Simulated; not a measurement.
**Carriers in SnTe**

Wanted: the gap, valleys, effective masses and constant-relaxation-time transport of SnTe.

Main program and level: unnamed code; DFT r2SCAN, scalar-relativistic, plane waves, PAW; PAW set soft_1.

## Step 1: The starting structure

It takes space group Fm-3m (No. 225, cubic). Conventional cell: a = 6.327 Å, b = 6.327 Å, c = 6.327 Å, α = 90.00°, β = 90.00°, γ = 90.00°. Nearest to Sn lie 6 Te at 3.16 Å. Nearest to Te lie 6 Sn at 3.16 Å. Farther neighbours and most contacts between anions are not listed.

## Step 2: A first look on a coarse mesh

A cheap first run: it tells metal from semiconductor and sets the mesh and the occupations of what follows.

File input.yaml:

```yaml
crystal:
  lattice:
    - [0.0, 3.1635, 3.1635]
    - [3.1635, 0.0, 3.1635]
    - [3.1635, 3.1635, 0.0]
  atoms:
    - { symbol: Sn, position: [0.0, 0.0, 0.0] }
    - { symbol: Te, position: [0.5, 0.5, 0.5] }
kpoints:
  mp_grid: { grid: [6, 6, 6] }
hamiltonian:
  xc: r2scan
  pseudopotentials: { kind: paw, paw: { folder: soft_1 } }
scf:
  occupations: { method: gaussian, width: 0.1 }
output:
  forces: true
  stress: true
  eigenvalues: true
```

Run with:

```sh
$ dft run input.yaml --threads 4 --pin off --max-ram 9216MiB --backend cpu --events-out ev --progress --plain --runs-dir out
```

Numbers of over 12 decimals in the logs are rounded to 6 here.

Log:

```text
Engine: dft, x86_64-unknown-linux-gnu
Pseudopotentials: kind: paw
Pseudopotential: Sn, paw, valence charge 14, recommended cutoff 500 eV (meta_gga), soft_1/Sn.paw
Pseudopotential: Te, paw, valence charge 16, recommended cutoff 500 eV (meta_gga), soft_1/Te.paw
Functional definition: r2SCAN
  parameter k0 = 0.174
  parameter k1 = 0.065
  parameter a1 = 4.9479
  exchange = r2scan_x(k0 = k0, k1 = k1, a1 = a1)
  correlation = r2scan_c
Crystal: 2 atoms, lattice volume = 63.319 Å³
Basis set: ecut = 500 eV, 1639 PW (Γ), exchange–correlation on 144×144×144 points (64 copies of the dense FFT grid, shifted against one another)
Bands: 19, of which v1, the nominal top of the filled ones, is band 15 counted from 1 (14 counted from 0)
Symmetry: 48 space group operations
Space group: Fm-3m (ITA 225), of the structure as read, at distance tolerance 4.0e-5 Å
k-points: 16 of 216
Non-local potential: Sn, projectors of the file, l = 0: 2, l = 1: 2, l = 2: 2, l = 3: 1
Non-local potential: Te, projectors of the file, l = 0: 2, l = 1: 2, l = 2: 2, l = 3: 1
PAW form: soft (Blöchl's): semilocal exchange-correlation on the pseudo side does not see the compensation charge
PAW frozen core: Sn, regenerated for the run's functional (the file was generated under x = pbe(κ = 0.804, μ = 0.219515), c = pbe(β = 0.066725))
PAW frozen core: Te, regenerated for the run's functional (the file was generated under x = pbe(κ = 0.804, μ = 0.219515), c = pbe(β = 0.066725))
PAW one-centre angular grid: Sn, 590 points (default); XC on 160 Gauss nodes
PAW one-centre angular grid: Te, 590 points (default); XC on 160 Gauss nodes
Initial density: superposition of atomic densities (chi_scale 0.1, normalization cell, long waves kept (reshape's long-wave potential 0.00 eV rms))
Initial wavefunctions: pseudopotential atomic-orbital guess
Functional: x = r2scan, c = r2scan; τ floored in thin density (d = 2e-4 eV/Å³)
iter 1 solved again at ethr=3.68e-4 eV; its pass at ethr=3.10e-3 eV (dr2=1.10e-1 eV) is discarded
SCF iter   1: F=—  HF=-13034.065184 eV  |F-HF|=—  |Δ(HF+E_count)|=         —  Δρ=1.32e-2  dr2=1.09e-1  dr2_τ=1.38e-3  ethr=3.68e-4  ⟨swp⟩=1.1  Hψ=2138  notcnv=0
preconditioner: auto → Kerker (q_TF=auto, 2.409 Å⁻¹)  [metal: Δε(μ)=0.003 eV  Ē_g=9.133 eV  σ=0.100 eV  W_gap=0.02  n_scr=14 (ndim 8)  ℏωp=14.8 eV  f_vac=0.000  D(μ)=0.42/eV (n_scr^D=0)]
SCF iter   2: F=—  HF=-13034.108050 eV  |F-HF|=—  |Δ(HF+E_count)|=   4.29e-2  Δρ=9.07e-3  dr2=5.97e-2  dr2_τ=4.27e-4  ethr=3.64e-4  ⟨swp⟩=2.0  Hψ=367  notcnv=0
SCF iter   3: F=—  HF=-13034.121459 eV  |F-HF|=—  |Δ(HF+E_count)|=   1.34e-2  Δρ=1.24e-3  dr2=1.22e-3  dr2_τ=2.24e-5  ethr=1.99e-4  ⟨swp⟩=2.0  Hψ=448  notcnv=0
SCF iter   4: F=—  HF=-13034.122813 eV  |F-HF|=—  |Δ(HF+E_count)|=   1.35e-3  Δρ=4.92e-4  dr2=1.56e-4  dr2_τ=2.18e-6  ethr=4.05e-6  ⟨swp⟩=2.8  Hψ=567  notcnv=0
SCF iter   5: F=—  HF=-13034.122924 eV  |F-HF|=—  |Δ(HF+E_count)|=   1.11e-4  Δρ=1.54e-4  dr2=2.51e-5  dr2_τ=3.50e-7  ethr=5.20e-7  ⟨swp⟩=2.0  Hψ=388  notcnv=0
SCF iter   6: F=—  HF=-13034.122932 eV  |F-HF|=—  |Δ(HF+E_count)|=   7.91e-6  Δρ=4.28e-5  dr2=1.34e-6  dr2_τ=1.32e-8  ethr=8.36e-8  ⟨swp⟩=2.1  Hψ=392  notcnv=0
SCF iter   7: F=-13034.122932 eV  HF=-13034.122932 eV  |F-HF|=1.40e-9  |Δ(HF+E_count)|=   7.82e-7  Δρ=9.15e-6  dr2=7.15e-8  dr2_τ=1.26e-9  ethr=3.33e-10  ⟨swp⟩=5.9  Hψ=1745  notcnv=0
SCF 1 converged in 7 iterations: F = -13034.122932 eV  dr2 = 7.15e-8
  greatest PAW one-centre occupation: 0.997 electrons in one spin orbital (limit 2), on the Te atom at site 1 (counted from 0), in its partial waves of l = 2
SCF converged after 7 iterations
Free energy (F): -13034.122932 eV
Harris-Foulkes:  -13034.122932 eV  (|F-HF|=1.40e-9)
Internal energy: -13034.121032 eV  (E = F + TS)
E sigma→0 (E₀):  -13034.121982 eV
Entropy (-TS):   -0.001900 eV (-0.950 meV/atom)
Fermi energy:    9.674552 eV
--- Per-component energies (eV) ---
  E_band       = -378.810369
  E_kinetic    = 337.258968
  E_local      = -2698.562960  (includes V_loc(G=0)·N_el)
  E_nonlocal   = 210.819336
  E_hartree    = 1346.676833
  E_xc         = -228.116038
  E_vxc        = -193.046394  (∫ρ·V_xc dr)
  E_paw        = -9089.425220  (= ΣΔE_a)
  E_vpaw       = -740.609896  (= ΣTr[D̂ρ^β])
  E_aug_tail   = 0.000116  (compensation charges beyond the density's cutoff)
  E_vtau       = 11.985665  (kinetic-family band-sum trace: ∫τ·v_τ [+ j·A + Jᵃ·Aᵃ] dr)
  E_ewald      = -2913.792262
  E_core_change = 1.020195  (= ΣΔE_core)
  E_smearing   = -0.001900  (= −TS)
  E_closure    = 0.000000  (closes the sum)
  Σ components = -13034.122932   (vs F -13034.122932, Δ=0.00e0)
--- Forces (eV/Å), atoms counted from 1 ---
  atom   1  Sn    -0.00000000     0.00000000     0.00000000
  atom   2  Te     0.00000000    -0.00000000    -0.00000000
  max |Σ_I F_I| component: 4.14e-29 eV/Å
--- Stress (GPa, compression-positive) ---
        1.105709       0.000000       0.000000
       -0.000000       1.105709      -0.000000
        0.000000       0.000000       1.105709
  P = ⅓ Tr σ = 1.1057 GPa (11.057 kbar)
--- Band table (eV; the first three rows and the last of 16) ---
  k-point 0: bands = [... 11 lower, 4.8001, 7.1272, 7.1272, 7.1272, 12.9883, 12.9883, 12.9883, 14.5932]
  k-point 1: bands = [... 11 lower, 3.5362, 7.1785, 7.1785, 8.0272, 11.8936, 11.8936, 12.0145, 14.5951]
  k-point 2: bands = [... 11 lower, 1.7434, 7.3496, 7.3496, 8.9504, 10.4869, 10.4869, 10.6615, 15.7452]
  k-point 15: bands = [... 11 lower, 2.0463, 4.0410, 4.9215, 7.4718, 11.7093, 13.2356, 15.1344, 15.3934]
```

It took 3.2 s on 4 threads of Intel Xeon at 2.50GHz (Skylake/Cascade Lake), shared host; peak memory 0.55 GiB; 9.2 s of CPU time.

The column dr2 measures how far the density is from self-consistency, as an energy; F and HF (Harris–Foulkes) agree once it is small.

Numbers from this step:

| Property | Result |
| --- | --- |
| free energy | -13034.1229 eV |
| energy at zero smearing | -13034.1220 eV |
| smearing term TS | 0.001900 eV |
| pressure | 1.106 GPa |
| energy per atom | -6517.0610 eV |
| volume per atom | 31.66 Å³/atom |
| VBM k | 0, 0, -0.5 |
| CBM k | 0, 0, -0.5 |
| gap on the ground-state mesh | 0.06666 eV |
| direct gap on the ground-state mesh | 0.06666 eV |

The cell starts compressed (1.1 GPa), and the mesh shows a gap of 0.07 eV.

## Step 3: Relaxation

Gaps and masses hang on the geometry, which is therefore relaxed at this level first.

input.yaml, the sections that differ from step 2:

```yaml
kpoints:
  mp_grid: { grid: [8, 8, 8] }
scf:
  occupations: { method: gaussian, width: 0.01 }
relax:
  adjacent_minimum: "off"
  f_tol: 0.005
  max_steps: 80
  cell: { stress_tol: 0.05 }
# crystal, hamiltonian, output: as in step 2
```

Log:

```text
[...]
Crystal: 2 atoms, lattice volume = 63.319 Å³
Basis set: ecut = 500 eV, 1639 PW (Γ), exchange–correlation on 144×144×144 points (64 copies of the dense FFT grid, shifted against one another)
Bands: 19, of which v1, the nominal top of the filled ones, is band 15 counted from 1 (14 counted from 0)
Symmetry: 48 space group operations
[...]
k-points: 29 of 512
[...]
SCF iter   7: F=-13034.125256 eV  HF=-13034.125256 eV  |F-HF|=7.74e-9  |Δ(HF+E_count)|=   5.72e-7  Δρ=6.59e-6  dr2=2.28e-8  dr2_τ=3.25e-10  ethr=3.33e-10  ⟨swp⟩=7.2  Hψ=2859  notcnv=0
SCF 1 converged in 7 iterations: F = -13034.125256 eV  dr2 = 2.28e-8
[...]
relax step   1: F+E_penalty+E_count = -13034.12525597 eV  Δ(F+E_penalty+E_count) = +0.000e0 eV  max|allowed force component| = 2.347e-29 eV/Å  Δτ_max = 0.0000 Å  P = +1.077 GPa  Ω = 63.319 Å³  (7 SCF iters, dr2 threshold 1.00e-7 eV, accepted)
Crystal: 2 atoms, lattice volume = 65.336 Å³
[...]
SCF iter   7: F=-13034.129381 eV  HF=-13034.129381 eV  |F-HF|=2.07e-9  |Δ(HF+E_count)|=   5.59e-8  Δρ=1.56e-6  dr2=2.66e-9  dr2_τ=4.84e-11  ethr=6.67e-10  ⟨swp⟩=6.4  Hψ=2521  notcnv=0
SCF 2 converged in 7 iterations: F = -13034.129381 eV  dr2 = 2.66e-9
relax step   2: F+E_penalty+E_count = -13034.12938053 eV  Δ(F+E_penalty+E_count) = -4.125e-3 eV  max|allowed force component| = 2.564e-30 eV/Å  Δτ_max = 0.0000 Å  P = -0.365 GPa  Ω = 65.336 Å³  energy of the carried Pulay correction = -1.039e-4 eV  (7 SCF iters, dr2 threshold 2.00e-7 eV, accepted)
Crystal: 2 atoms, lattice volume = 64.813 Å³
[...]
SCF iter   5: F=-13034.130030 eV  HF=-13034.130030 eV  |F-HF|=9.20e-8  |Δ(HF+E_count)|=   8.83e-8  Δρ=9.68e-6  dr2=1.55e-7  dr2_τ=6.69e-10  ethr=6.67e-10  ⟨swp⟩=5.5  Hψ=2349  notcnv=0
SCF 3 converged in 5 iterations: F = -13034.130030 eV  dr2 = 1.55e-7
relax step   3: F+E_penalty+E_count = -13034.13003028 eV  Δ(F+E_penalty+E_count) = -6.498e-4 eV  max|allowed force component| = 8.349e-30 eV/Å  Δτ_max = 0.0000 Å  P = -0.015 GPa  Ω = 64.813 Å³  energy of the carried Pulay correction = -7.731e-5 eV  (5 SCF iters, dr2 threshold 2.00e-7 eV, accepted)
[...]
SCF iter   5: F=-13034.130109 eV  HF=-13034.130109 eV  |F-HF|=3.09e-11  |Δ(HF+E_count)|=  7.64e-11  Δρ=1.50e-7  dr2=8.25e-12  dr2_τ=9.84e-13  ethr=1.00e-12  ⟨swp⟩=7.1  Hψ=2958  notcnv=0
SCF 4 converged in 5 iterations: F = -13034.130109 eV  dr2 = 8.25e-12
relax step   4: F+E_penalty+E_count = -13034.13010941 eV  Δ(F+E_penalty+E_count) = -7.913e-5 eV  max|allowed force component| = 1.353e-29 eV/Å  Δτ_max = 0.0000 Å  P = -0.013 GPa  Ω = 64.813 Å³  stress off target by 1.31e-2 GPa  SCF on the basis re-selected at this cell (its energy is not comparable with the rows above)  (5 SCF iters)
basis re-selected at this cell: Δ(F+E_penalty+E_count) = -7.913e-5 eV, ΔP = +0.002 GPa vs the last step (what re-selecting the basis moved, of the pressure what is left beyond the Pulay correction that the steps carried, after the strain that the cell walked since its last selection, with what the two solves' SCF thresholds leave and, on support functions, any second-order correction that the steps lacked; it is no m [...]
SCF converged after 5 iterations
Free energy (F): -13034.130109 eV
[...]
Internal energy: -13034.130109 eV  (E = F + TS)
E sigma→0 (E₀):  -13034.130109 eV
Fermi energy:    9.300485 eV
[...]
--- Stress (GPa, compression-positive) ---
       -0.013065      -0.000000      -0.000000
       -0.000000      -0.013065       0.000000
       -0.000000      -0.000000      -0.013065
  P = ⅓ Tr σ = -0.0131 GPa (-0.131 kbar)
--- Band table (eV; the first three rows and the last of 29) ---
  k-point 0: bands = [... 11 lower, 4.3528, 6.8442, 6.8442, 6.8442, 12.5873, 12.5873, 12.5873, 14.2875]
  k-point 1: bands = [... 11 lower, 3.6093, 6.8720, 6.8720, 7.3925, 11.9058, 11.9058, 11.9785, 14.2265]
  k-point 2: bands = [... 11 lower, 2.2988, 6.9656, 6.9656, 8.1655, 10.7899, 10.7899, 10.9292, 14.6510]
  k-point 28: bands = [... 11 lower, 1.5886, 4.2451, 4.2451, 8.2062, 10.0749, 14.0487, 14.0487, 15.4106]
--- Relaxed structure (3 steps of the walk, 3 accepted, 1 SCFs on fresh bases) ---
  F+E_penalty+E_count = -13034.13010941 eV   max|allowed force component| = 1.353e-29 eV/Å   (the final SCF, on the basis selected at the relaxed cell)
  cell:  # Å, volume = 64.8134 Å³
    - [0, 3.188196, 3.188196]
    - [3.188196, 0, 3.188196]
    - [3.188196, 3.188196, 0]
  atoms:
    - { symbol: Sn, position: [0, 0, 0] }
    - { symbol: Te, position: [0.5, 0.5, 0.5] }
```

Wall time 15 s (4 threads); peak memory 0.6 GiB; 47 s of CPU time.

Step by step:

```csv
step,energy less that of the first step (eV),largest force component (eV/Å),pressure (GPa),volume (Å³)
1,0.0000,0.0000,1.08,63.32
2,-0.0041,0.0000,-0.37,65.34
3,-0.0048,0.0000,-0.02,64.81
4*,-0.0049,0.0000,-0.01,64.81
```

Relaxation steps marked * repeat the geometry before them on a plane-wave basis chosen anew for their cell, so energy and pressure can jump there.

The run keeps the 48 symmetry operations that it works with, so distortions that break them were not tested.

```csv
"conventional cell, symmetrised",before,after,change
a (Å),6.327,6.376,+0.8 %
b (Å),6.327,6.376,+0.8 %
c (Å),6.327,6.376,+0.8 %
volume (Å³/atom),31.66,32.41,+2.4 %
```

The relaxed structure:

```xyz
2
Lattice="0.0000 3.1882 3.1882 3.1882 0.0000 3.1882 3.1882 3.1882 0.0000" Properties=species:S:1:pos:R:3 pbc="T T T"
Sn    0.0000    0.0000    0.0000
Te    3.1882    3.1882    3.1882
```

Numbers from this step:

| Item | Value |
| --- | --- |
| free energy | -13034.1301 eV |
| pressure | -0.01307 GPa |
| energy per atom | -6517.0651 eV |
| volume per atom | 32.41 Å³/atom |
| gap on the ground-state mesh | 0.1400 eV |
| direct gap on the ground-state mesh | 0.1400 eV |

The relaxation ends with a pressure of -0.01 GPa.

(Part 1 of 3 ends here.)

[Launcher and loader lines and one remark on files are left out of these logs.]

[Logs are printed without paths, hosts, clocks, repeated set-up lines and the standing remarks that a program may print on its own settings, such as how far it seeks lower states.]

[Hosts, paths, dates, database ids (printed as entryN), source tags and the programs' standing remarks are cut or masked in the printed files.]
